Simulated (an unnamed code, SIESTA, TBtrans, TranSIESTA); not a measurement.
# Green-function transport: 2 Zr atoms in a Sn chain

Aim: how much does the transmission of 2 Zr atoms in a Sn chain hang on the level of theory? The current runs along the third cell vector; the first and last atoms are layers of the leads.

Calculated with SIESTA 5.4.2, TranSIESTA 5.4.2, TBtrans 5.4.2 and the unnamed code; PBE, numerical atomic orbitals (DZP), PseudoDojo norm-conserving files converted to PSML; other levels are named step by step, in the first sound run; inputs show where later runs differ.

Report form: the programs' logs are mostly left out.

## (1) Set-up

The cell holds 12 atoms: 10 Sn and 2 Zr. Cell: a = 9.000 Å, b = 9.000 Å, c = 32.587 Å, α = 90.0°, β = 90.0°, γ = 90.0°. Regions: left electrode layer, 3 atoms (3 Sn); scattering region, 6 atoms (4 Sn and 2 Zr); right electrode layer, 3 atoms (3 Sn). Vacuum lies along a and b. The structure's axis is c.

As a file:

```xyz
12
Lattice="9.0000 0.0000 0.0000 0.0000 9.0000 0.0000 0.0000 0.0000 32.5866" Properties=species:S:1:pos:R:3
Sn    4.5000    4.5000    1.3750
Sn    4.5000    4.5000    4.1250
Sn    4.5000    4.5000    6.8750
Sn    4.5000    4.5000    9.6250
Sn    4.5000    4.5000   12.3750
Zr    4.5000    4.5000   14.9933
Zr    4.5000    4.5000   17.5933
Sn    4.5000    4.5000   20.2116
Sn    4.5000    4.5000   22.9616
Sn    4.5000    4.5000   25.7116
Sn    4.5000    4.5000   28.4616
Sn    4.5000    4.5000   31.2116
```

## (2) One principal layer of the lead

The half-infinite leads enter through self-energies, which come from the Hamiltonian of one bulk principal layer. This run also gives the lead's Fermi level, to which the junction is matched.

ELEC.fdf

```
SystemLabel ELEC
NumberOfAtoms 3
NumberOfSpecies 2
%block ChemicalSpeciesLabel
  1 50 Sn
  2 40 Zr
%endblock ChemicalSpeciesLabel
LatticeConstant 1.0 Ang
%block LatticeVectors
  9.000000 0.000000 0.000000
  0.000000 9.000000 0.000000
  0.000000 0.000000 8.250000
%endblock LatticeVectors
AtomicCoordinatesFormat Ang
%block AtomicCoordinatesAndAtomicSpecies
  4.500000 4.500000 1.375000 1
  4.500000 4.500000 4.125000 1
  4.500000 4.500000 6.875000 1
%endblock AtomicCoordinatesAndAtomicSpecies
XC.Functional GGA
XC.Authors PBE
PAO.BasisSize DZP
PAO.EnergyShift 0.01 Ry
PAO.SplitNorm 0.15
Mesh.Cutoff 300 Ry
ElectronicTemperature 300 K
Spin non-polarized
MaxSCFIterations 200
SCF.MustConverge true
SCF.DM.Tolerance 0.0001
SCF.H.Tolerance 0.001 eV
SCF.Mixer.Method Pulay
SCF.Mixer.Weight 0.1
SCF.Mixer.History 10
WriteMullikenPop 1
%block kgrid.MonkhorstPack
  1 0 0 0.0
  0 1 0 0.0
  0 0 38 0.0
%endblock kgrid.MonkhorstPack
Diag.ParallelOverK true
TS.HS.Save true
TS.DE.Save true
```

Command:

```sh
OMP_NUM_THREADS=1 mpirun -n 2 siesta ELEC.fdf > dzp.lead.out
```

2 MPI ranks of Arm Neoverse V2, shared host.

This step gave:

```yaml
free_energy: -6425.5643 eV
fermi_energy: -4.067 eV
orbitals: 54
largest_coupling_past_the_next_principal_layer: 0 eV
```

SIESTA lists orbital radii in bohr. The longest on the lead's atoms, 7.45 bohr, is 3.94 Å, so two such orbitals overlap up to 7.88 Å; the nearest atoms of layers two apart are 11.00 Å apart. The projectors of the pseudopotentials let the Hamiltonian reach a little farther than the overlap.

A principal layer may touch only the next one. The stored Hamiltonian has no element past the next layer.

## (3) Self-consistent junction, 0 V, case PBE, DZP

This step: PBE, numerical atomic orbitals (DZP), PseudoDojo norm-conserving files converted to PSML; open system by non-equilibrium Green functions (TranSIESTA 5.4.2).

The scattering region is made self-consistent with the leads attached; the density comes from a contour in the complex plane, and the charge is free to flow in or out.

DEV.fdf

```
SystemLabel DEV
NumberOfAtoms 12
NumberOfSpecies 2
%block ChemicalSpeciesLabel
  1 50 Sn
  2 40 Zr
%endblock ChemicalSpeciesLabel
LatticeConstant 1.0 Ang
%block LatticeVectors
  9.000000 0.000000 0.000000
  0.000000 9.000000 0.000000
  0.000000 0.000000 32.586600
%endblock LatticeVectors
AtomicCoordinatesFormat Ang
%block AtomicCoordinatesAndAtomicSpecies
  4.500000 4.500000 1.375000 1
  4.500000 4.500000 4.125000 1
  4.500000 4.500000 6.875000 1
  4.500000 4.500000 9.625000 1
  4.500000 4.500000 12.375000 1
  4.500000 4.500000 14.993300 2
  4.500000 4.500000 17.593300 2
  4.500000 4.500000 20.211600 1
  4.500000 4.500000 22.961600 1
  4.500000 4.500000 25.711600 1
  4.500000 4.500000 28.461600 1
  4.500000 4.500000 31.211600 1
%endblock AtomicCoordinatesAndAtomicSpecies
XC.Functional GGA
XC.Authors PBE
PAO.BasisSize DZP
PAO.EnergyShift 0.01 Ry
PAO.SplitNorm 0.15
Mesh.Cutoff 300 Ry
ElectronicTemperature 300 K
Spin non-polarized
MaxSCFIterations 200
SCF.MustConverge true
SCF.DM.Tolerance 0.002
SCF.H.Tolerance 0.03 eV
TS.SCF.DM.Tolerance 0.0001
TS.SCF.H.Tolerance 2.205e-04 Ry
SCF.Mixer.Method Pulay
SCF.Mixer.Weight 0.1
SCF.Mixer.History 10
WriteMullikenPop 1
%block kgrid.MonkhorstPack
  1 0 0 0.0
  0 1 0 0.0
  0 0 5 0.0
%endblock kgrid.MonkhorstPack
%block TS.Elecs
  Left
  Right
%endblock TS.Elecs
%block TS.Elec.Left
  HS ELEC.TSHS
  DM-init bulk
  chemical-potential Left
  semi-inf-direction -A3
  electrode-position 1
  bulk true
  Eta 0.0001 eV
  Out-of-core true
  tbt.Out-of-core false
%endblock TS.Elec.Left
%block TS.Elec.Right
  HS ELEC.TSHS
  DM-init bulk
  chemical-potential Right
  semi-inf-direction +A3
  electrode-position end -1
  bulk true
  Eta 0.0001 eV
  Out-of-core true
  tbt.Out-of-core false
%endblock TS.Elec.Right
%block TS.ChemPots
  Left
  Right
%endblock TS.ChemPots
%block TS.ChemPot.Left
  mu V/2
  contour.eq
    begin
      C-Left
      T-Left
    end
%endblock TS.ChemPot.Left
%block TS.Contour.C-Left
  part circle
  from -70.0 eV + V/2 to -10 kT + V/2
  points 40
  method g-legendre
%endblock TS.Contour.C-Left
%block TS.Contour.T-Left
  part tail
  from prev to inf
  points 10
  method g-fermi
%endblock TS.Contour.T-Left
%block TS.ChemPot.Right
  mu -V/2
  contour.eq
    begin
      C-Right
      T-Right
    end
%endblock TS.ChemPot.Right
%block TS.Contour.C-Right
  part circle
  from -70.0 eV - V/2 to -10 kT - V/2
  points 40
  method g-legendre
%endblock TS.Contour.C-Right
%block TS.Contour.T-Right
  part tail
  from prev to inf
  points 10
  method g-fermi
%endblock TS.Contour.T-Right
TS.Elecs.Neglect.Principal true
TS.Contours.Eq.Pole 2.5 eV
%block TS.Contours.nEq
  neq
%endblock TS.Contours.nEq
%block TS.Contour.nEq.neq
  part line
  from -|V|/2 - 5 kT to |V|/2 + 5 kT
  delta 0.02 eV
  method mid-rule
%endblock TS.Contour.nEq.neq
SaveElectrostaticPotential true
DM.UseSaveDM true
SolutionMethod transiesta
TS.Voltage 0 eV
TS.SCF.dQ.Converge false
TS.Contours.nEq.Eta 0.005 eV
```

Command:

```sh
OMP_NUM_THREADS=1 mpirun -n 2 siesta DEV.fdf > dzp.scf0.out
```

Hardware: 2 MPI ranks.

This step gave:

| Item | Value |
| --- | --- |
| orbitals | 218 |
| excess charge of the open region | -0.021 e |

The open region is not held to a fixed charge; it ends 0.021 electron under neutrality, which is small. The largest force on an atom between the electrode layers and over 3 Å from them is 2.9 eV/Å, so this geometry lies well off its minimum at this level.

## (4) Transmission at zero bias, case PBE, DZP

This step: PBE, numerical atomic orbitals (DZP), PseudoDojo norm-conserving files converted to PSML; open system by non-equilibrium Green functions (TBtrans 5.4.2).

T(E) comes from the Green function of the saved Hamiltonian with both leads attached, energy by energy.

TBT.fdf

```
TS.Voltage 0 eV
%block TBT.k
  1 0 0 0.0
  0 1 0 0.0
  0 0 1 0.0
%endblock TBT.k
%block TBT.Contour.line
  from -2.0125 eV to 2.0125 eV
  delta 0.025 eV
  method mid-rule
%endblock TBT.Contour.line
TBT.T.Bulk true
TBT.DOS.Gf true
TBT.T.Eig 3
TBT.Elecs.Eta 0.0001 eV
TBT.DOS.A true
TBT.Current.Orb true
%include DEV.fdf
```

Command:

```sh
OMP_NUM_THREADS=1 mpirun -n 2 tbtrans TBT.fdf > dzp.tbt0.out
```

This step gave:

| Property | Result |
| --- | --- |
| transmission at the Fermi level | 2.691 |
| open channels of the lead | 2.999 |
| conductance | 2.689 G₀ |
| thermopower | -1.216 μV/K |

One spin. The transmission by energy, zero at the Fermi level:

```csv
energy (eV),transmission
-2.000,0.346
-1.900,0.357
-1.800,0.371
-1.700,0.389
-1.600,0.410
-1.500,0.434
-1.400,0.462
-1.300,0.494
-1.200,0.533
-1.100,0.580
-1.000,0.640
-0.900,0.721
-0.800,1.40
-0.700,2.85
-0.675,2.89
-0.600,2.20
-0.500,2.11
-0.400,2.34
-0.300,2.48
-0.200,2.57
-0.100,2.64
0.000,2.69
0.100,2.73
0.200,2.74
0.300,2.72
0.400,2.68
0.500,2.59
0.600,2.48
0.700,2.33
0.800,2.18
0.900,2.02
1.000,1.87
1.100,1.66
1.200,0.641
1.300,1.18
1.350,1.20
1.400,1.18
1.500,1.12
1.600,1.04
1.700,0.970
1.800,0.900
1.900,0.835
2.000,0.775
```

Mulliken DOS an atom, one spin over height of the atomic layer and energy from the Fermi level.

Values in states/eV, 22 rows by 6 columns, each cell a mean:
```
0.49 0.15 0.35 0.35 0.15 0.49
0.55 0.17 0.38 0.38 0.17 0.55
0.60 0.19 0.43 0.43 0.19 0.60
0.61 0.23 0.62 0.62 0.23 0.61
0.59 0.27 2.37 2.37 0.27 0.59
0.51 0.34 0.76 0.76 0.34 0.51
0.42 0.42 0.57 0.57 0.42 0.42
0.35 0.49 0.57 0.57 0.49 0.35
0.33 0.53 0.56 0.56 0.53 0.33
0.36 0.55 0.58 0.58 0.55 0.36
0.43 0.56 0.58 0.58 0.56 0.43
0.50 0.58 0.56 0.56 0.58 0.50
0.58 0.64 0.61 0.61 0.64 0.58
0.72 0.76 1.03 1.03 0.76 0.72
1.12 1.04 2.02 2.02 1.04 1.12
0.77 0.61 0.52 0.52 0.61 0.77
0.08 0.07 0.17 0.17 0.07 0.08
0.08 0.08 0.13 0.13 0.08 0.08
0.08 0.08 0.11 0.11 0.08 0.08
0.08 0.08 0.10 0.10 0.08 0.08
0.08 0.09 0.09 0.09 0.09 0.08
0.09 0.09 0.09 0.09 0.09 0.09
```
Columns: height of the atomic layer (Å) from 9.62 to 23.0; rows upwards: energy from the Fermi level (eV) from -2 to 2.

One spin. The open channels of the lead by energy, zero at the Fermi level:

```csv
energy (eV),open channels of the lead
-2.000,1.000
-1.900,1.000
-1.800,1.000
-1.700,1.000
-1.600,1.000
-1.500,1.000
-1.400,1.000
-1.300,1.000
-1.200,1.000
-1.100,1.000
-1.000,1.000
-0.900,1.000
-0.800,2.99
-0.700,3.00
-0.600,3.00
-0.500,3.00
-0.400,3.00
-0.300,3.00
-0.200,3.00
-0.100,3.00
0.000,3.00
0.100,3.00
0.200,3.00
0.300,3.00
0.400,3.00
0.500,3.00
0.600,3.00
0.700,3.00
0.800,3.00
0.900,3.00
1.000,3.00
1.100,3.00
1.200,3.00
1.300,3.00
1.400,3.00
1.500,3.00
1.600,3.00
1.700,3.00
1.800,3.00
1.900,3.00
2.000,3.00
```

The density of states, device has structure finer than the step of the table below, so its rows give means over 0.1 eV, whole bins alone (the curve runs from -2 to 2 eV). Peaks (eV: height): -0.62: 9.52, 1.18: 10.0.

One spin; device region. The density of states, device by energy, zero at the Fermi level; means over each step:

energy (eV), density of states, device (states/eV) and a bar:
```
     -1.9        0.5 
     -1.8        0.5 
     -1.7        0.5 
     -1.6        0.5 
     -1.5        0.5 
     -1.4        0.5 
     -1.3        0.6 
     -1.2        0.6 
     -1.1        0.6 
     -1.0        0.6 
     -0.9        0.8 #
     -0.8        5.7 ###################
     -0.7        8.3 ############################
     -0.6        8.7 ##############################
     -0.5        5.5 ##################
     -0.4        4.2 ##############
     -0.3        3.7 ############
     -0.2        3.5 ###########
     -0.1        3.3 ##########
      0.0        3.2 ##########
      0.1        3.1 #########
      0.2        3.1 #########
      0.3        2.9 #########
      0.4        2.9 #########
      0.5        2.8 ########
      0.6        2.8 ########
      0.7        2.8 ########
      0.8        2.8 ########
      0.9        2.9 #########
      1.0        3.1 #########
      1.1        4.5 ###############
      1.2        8.0 ###########################
      1.3        3.6 ###########
      1.4        2.8 ########
      1.5        2.5 #######
      1.6        2.4 #######
      1.7        2.3 ######
      1.8        2.1 ######
      1.9        2.0 #####
```

Table of eigenchannel transmission by energy, zero at the Fermi level:

```csv
energy (eV),channel 1,channel 2,channel 3
-2.000,0.346,6.5e-12,2.5e-13
-1.900,0.357,6.5e-12,2.2e-13
-1.800,0.371,6.4e-12,1.8e-13
-1.700,0.389,6.3e-12,1.4e-13
-1.600,0.410,6.2e-12,9.4e-14
-1.500,0.434,6.1e-12,7.1e-13
-1.400,0.462,7.0e-12,7.0e-12
-1.300,0.494,2.3e-10,2.3e-10
-1.200,0.533,6.3e-10,6.3e-10
-1.100,0.580,3.5e-10,3.5e-10
-1.000,0.640,8.8e-10,8.8e-10
-0.900,0.721,7.8e-9,7.8e-9
-0.800,0.843,0.281,0.281
-0.700,0.997,0.929,0.929
-0.600,0.982,0.982,0.236
-0.500,0.995,0.995,0.121
-0.400,0.998,0.998,0.344
-0.300,0.999,0.999,0.477
-0.200,0.998,0.998,0.570
-0.100,0.997,0.997,0.644
0.000,0.992,0.992,0.707
0.100,0.982,0.982,0.763
0.200,0.963,0.963,0.813
0.300,0.934,0.934,0.857
0.400,0.895,0.890,0.890
0.500,0.927,0.832,0.832
0.600,0.953,0.761,0.761
0.700,0.972,0.681,0.681
0.800,0.984,0.598,0.598
0.900,0.990,0.516,0.516
1.000,0.987,0.439,0.439
1.100,0.922,0.371,0.371
1.200,0.311,0.311,0.0179
1.300,0.659,0.261,0.261
1.400,0.747,0.219,0.219
1.500,0.752,0.184,0.184
1.600,0.735,0.155,0.155
1.700,0.708,0.131,0.131
1.800,0.678,0.111,0.111
1.900,0.646,0.0944,0.0944
2.000,0.613,0.0808,0.0808
```

The conductance is 2.69 G0. The largest eigenchannels at the Fermi level pass 0.99, 0.99 and 0.71. By hand: With G0 = 2e²/h = 77.48 µS, G = 2.69 × 77.48 µS = 208 µS, a resistance of 4.80 kΩ. Mott's formula S = −(π²k²T/3e) d ln T/dE has the factor 7.33 µV/K × eV at 300 K; T(−0.05 eV) = 2.666 and T(+0.05 eV) = 2.711 give a slope of 0.167 per eV and S ≈ -1.23 µV/K, against -1.22 from the full integral. The shot noise follows from the channels: F = ΣT(1 − T)/ΣT = 0.223 / 2.69 = 0.083.

## (5) The same cell by plane waves

This step: PBE, plane waves with PAW; transmission by layers (unnamed code).

Plane waves have no basis tied to the atoms, so this run checks the orbital bases from outside. It uses PAW potentials and a periodic cell whose end atoms stand for the leads. Level: PBE, plane waves with PAW; transmission by layers.

input.yaml

```yaml
crystal:
  lattice:
    - [9.0, 0.0, 0.0]
    - [0.0, 9.0, 0.0]
    - [0.0, 0.0, 32.5866]
  atoms:
    - { symbol: Sn, position: [0.5, 0.5, 0.0421952582] }
    - { symbol: Sn, position: [0.5, 0.5, 0.1265857745] }
    - { symbol: Sn, position: [0.5, 0.5, 0.2109762909] }
    - { symbol: Sn, position: [0.5, 0.5, 0.2953668072] }
    - { symbol: Sn, position: [0.5, 0.5, 0.3797573236] }
    - { symbol: Zr, position: [0.5, 0.5, 0.4601063014] }
    - { symbol: Zr, position: [0.5, 0.5, 0.5398936986] }
    - { symbol: Sn, position: [0.5, 0.5, 0.6202426764] }
    - { symbol: Sn, position: [0.5, 0.5, 0.7046331928] }
    - { symbol: Sn, position: [0.5, 0.5, 0.7890237091] }
    - { symbol: Sn, position: [0.5, 0.5, 0.8734142255] }
    - { symbol: Sn, position: [0.5, 0.5, 0.9578047418] }
kpoints:
  mp_grid: { grid: [1, 1, 3] }
hamiltonian:
  xc: pbe
scf:
  occupations: { method: fermi_dirac, width: 0.05 }
output:
  transmission:
    leads: [[0, 1]]
    e_range: [-2.0, 2.0]
    de: 0.05
    kmesh: [1, 1]
    reduced_basis: true
  write_potential: true
  write_density: true
  volumetric_format: npy
```

Command:

```sh
dft run input.yaml --threads 2 --pin off --max-ram 4096MiB --backend cpu --events-out ev --progress --plain --runs-dir out
```

Wall time 9.8 min (2 threads); peak memory 3.2 GiB.

The run was cut off at its time limit.

The time given ran out before the run ended, so this step gives no result.

## (6) The junction at zero bias, case two zetas on s and p semicore shells

This step: PBE, numerical atomic orbitals (DZP), PseudoDojo norm-conserving files converted to PSML; open system by non-equilibrium Green functions (TranSIESTA 5.4.2).

Changed here: two zetas on s and p semicore shells. A second zeta on the semicore shells lowers the energy and can shift d bands. The electrode was run again at this level first.

DEV.fdf, as its differences from that of step 3:

```diff
@@ -46,2 +46,13 @@
 WriteMullikenPop 1
+%block PAO.Basis
+Zr 4
+  n=4 0 2
+    0.0 0.0
+  n=5 0 2 P 1
+    0.0 0.0
+  n=4 1 2
+    0.0 0.0
+  n=4 2 2
+    0.0 0.0
+%endblock PAO.Basis
 %block kgrid.MonkhorstPack
```

Command:

```sh
OMP_NUM_THREADS=1 mpirun -n 2 siesta DEV.fdf > semicore.scf0.out
```

Hardware: 2 MPI ranks.

The open region is not held to a fixed charge; it ends 0.020 electron under neutrality, which is small. The largest force on an atom between the electrode layers and over 3 Å from them is 2.9 eV/Å, so this geometry lies well off its minimum at this level.

## (7) Transmission at zero bias, case two zetas on s and p semicore shells

This step: PBE, numerical atomic orbitals (DZP), PseudoDojo norm-conserving files converted to PSML; open system by non-equilibrium Green functions (TBtrans 5.4.2).

TBT.fdf is that of step 4.

Command:

```sh
OMP_NUM_THREADS=1 mpirun -n 2 tbtrans TBT.fdf > semicore.tbt0.out
```

One spin. The transmission by energy, zero at the Fermi level:

```csv
energy (eV),transmission
-2.000,0.348
-1.900,0.360
-1.800,0.375
-1.700,0.393
-1.600,0.415
-1.500,0.440
-1.400,0.470
-1.300,0.505
-1.200,0.547
-1.100,0.599
-1.000,0.665
-0.900,0.757
-0.800,1.46
-0.700,2.85
-0.600,2.09
-0.500,2.11
-0.400,2.32
-0.300,2.46
-0.200,2.55
-0.100,2.62
0.000,2.68
0.100,2.72
0.200,2.73
0.300,2.71
0.400,2.66
0.500,2.58
0.600,2.46
0.700,2.31
0.800,2.16
0.900,2.00
1.000,1.84
1.100,1.64
1.200,0.603
1.300,1.13
1.350,1.16
1.400,1.15
1.500,1.09
1.600,1.02
1.700,0.943
1.800,0.875
1.900,0.811
2.000,0.753
```

The conductance is 2.68 G0, within 0.5 % of that of the case PBE, DZP. The largest eigenchannels at the Fermi level pass 0.99, 0.99 and 0.70.

## (8) Self-consistent junction, 0 V, case basis TZP

This step: PBE, numerical atomic orbitals (TZP), PseudoDojo norm-conserving files converted to PSML; open system by non-equilibrium Green functions (TranSIESTA 5.4.2).

Changed here: basis TZP. A smaller basis is cheaper as a rule and a larger one more complete; the conductance shows what that is worth. The electrode was run again at this level first.

DEV.fdf, as its differences from that of step 6:

```diff
@@ -30,3 +30,3 @@
 XC.Authors PBE
-PAO.BasisSize DZP
+PAO.BasisSize TZP
 PAO.EnergyShift 0.01 Ry
@@ -46,13 +46,2 @@
 WriteMullikenPop 1
-%block PAO.Basis
-Zr 4
-  n=4 0 2
-    0.0 0.0
-  n=5 0 2 P 1
-    0.0 0.0
-  n=4 1 2
-    0.0 0.0
-  n=4 2 2
-    0.0 0.0
-%endblock PAO.Basis
 %block kgrid.MonkhorstPack
```

Command:

```sh
OMP_NUM_THREADS=1 mpirun -n 2 siesta DEV.fdf > tzp.scf0.out
```

The open region is not held to a fixed charge; it ends 0.019 electron under neutrality, which is small. The largest force on an atom between the electrode layers and over 3 Å from them is 2.9 eV/Å, so this geometry lies well off its minimum at this level.

## (9) Transmission at zero bias, case basis TZP

This step: PBE, numerical atomic orbitals (TZP), PseudoDojo norm-conserving files converted to PSML; open system by non-equilibrium Green functions (TBtrans 5.4.2).

TBT.fdf is that of step 7.

Command:

```sh
OMP_NUM_THREADS=1 mpirun -n 2 tbtrans TBT.fdf > tzp.tbt0.out
```

One spin. Transmission against energy, zero at the Fermi level:

```csv
energy (eV),transmission
-2.000,0.350
-1.800,0.375
-1.600,0.413
-1.400,0.465
-1.200,0.535
-1.000,0.640
-0.800,1.38
-0.675,2.90
-0.600,2.27
-0.400,2.34
-0.200,2.57
0.000,2.69
0.200,2.74
0.400,2.68
0.600,2.49
0.800,2.19
1.000,1.88
1.200,0.768
1.325,1.23
1.400,1.21
1.600,1.06
1.800,0.914
2.000,0.787
```

The conductance is 2.69 G0, within 0.5 % of that of the case PBE, DZP. The largest eigenchannels at the Fermi level pass 0.99, 0.99 and 0.71. The density of states has a one-point peak at +0.17 eV that leaves no mark in T(E): a state that the leads don't reach. Once a bias window covers it, its filling is not fixed by the method.

## (10) Self-consistent junction, 0 V, case basis SZ

This step: PBE, numerical atomic orbitals (SZ), PseudoDojo norm-conserving files converted to PSML; open system by non-equilibrium Green functions (TranSIESTA 5.4.2).

Changed here: basis SZ. A smaller basis is cheaper as a rule and a larger one more complete; the conductance shows what that is worth. The electrode was run again at this level first.

DEV.fdf, as its differences from that of step 8:

```diff
@@ -30,3 +30,3 @@
 XC.Authors PBE
-PAO.BasisSize TZP
+PAO.BasisSize SZ
 PAO.EnergyShift 0.01 Ry
```

Command:

```sh
OMP_NUM_THREADS=1 mpirun -n 2 siesta DEV.fdf > sz.scf0.out
```

The open region is not held to a fixed charge; it ends 0.076 electron under neutrality, which can shift levels. The largest force on an atom between the electrode layers and over 3 Å from them is 3.0 eV/Å, so this geometry lies far from its minimum at this level.

## (11) T(E) at 0 V, case basis SZ

This step: PBE, numerical atomic orbitals (SZ), PseudoDojo norm-conserving files converted to PSML; open system by non-equilibrium Green functions (TBtrans 5.4.2).

TBT.fdf is that of step 9.

Command:

```sh
OMP_NUM_THREADS=1 mpirun -n 2 tbtrans TBT.fdf > sz.tbt0.out
```

Hardware: 2 MPI ranks.

One spin. Transmission against energy, zero at the Fermi level:

```csv
energy (eV),transmission
-2.000,0.443
-1.800,0.503
-1.600,0.601
-1.400,0.761
-1.200,0.985
-1.175,0.998
-1.000,0.433
-0.800,1.98
-0.600,2.16
-0.400,2.31
-0.200,2.43
0.000,2.53
0.200,2.62
0.400,2.67
0.500,2.68
0.600,2.67
0.800,2.30
1.000,2.70
1.150,2.83
1.200,2.82
1.400,2.74
1.600,2.63
1.800,2.49
2.000,2.33
```

The conductance is 2.53 G0, 5.9 % under that of the case PBE, DZP. The largest eigenchannels at the Fermi level pass 1.00, 1.00 and 0.53.

[end of part 1 of 2]

[Logs are printed without paths, hosts, clocks, repeated set-up lines and the standing remarks that a program may print on its own settings, such as how far it seeks lower states.]

[Hosts, paths, dates, database ids (printed as entryN), source tags and the programs' standing remarks are cut or masked in the printed files.]
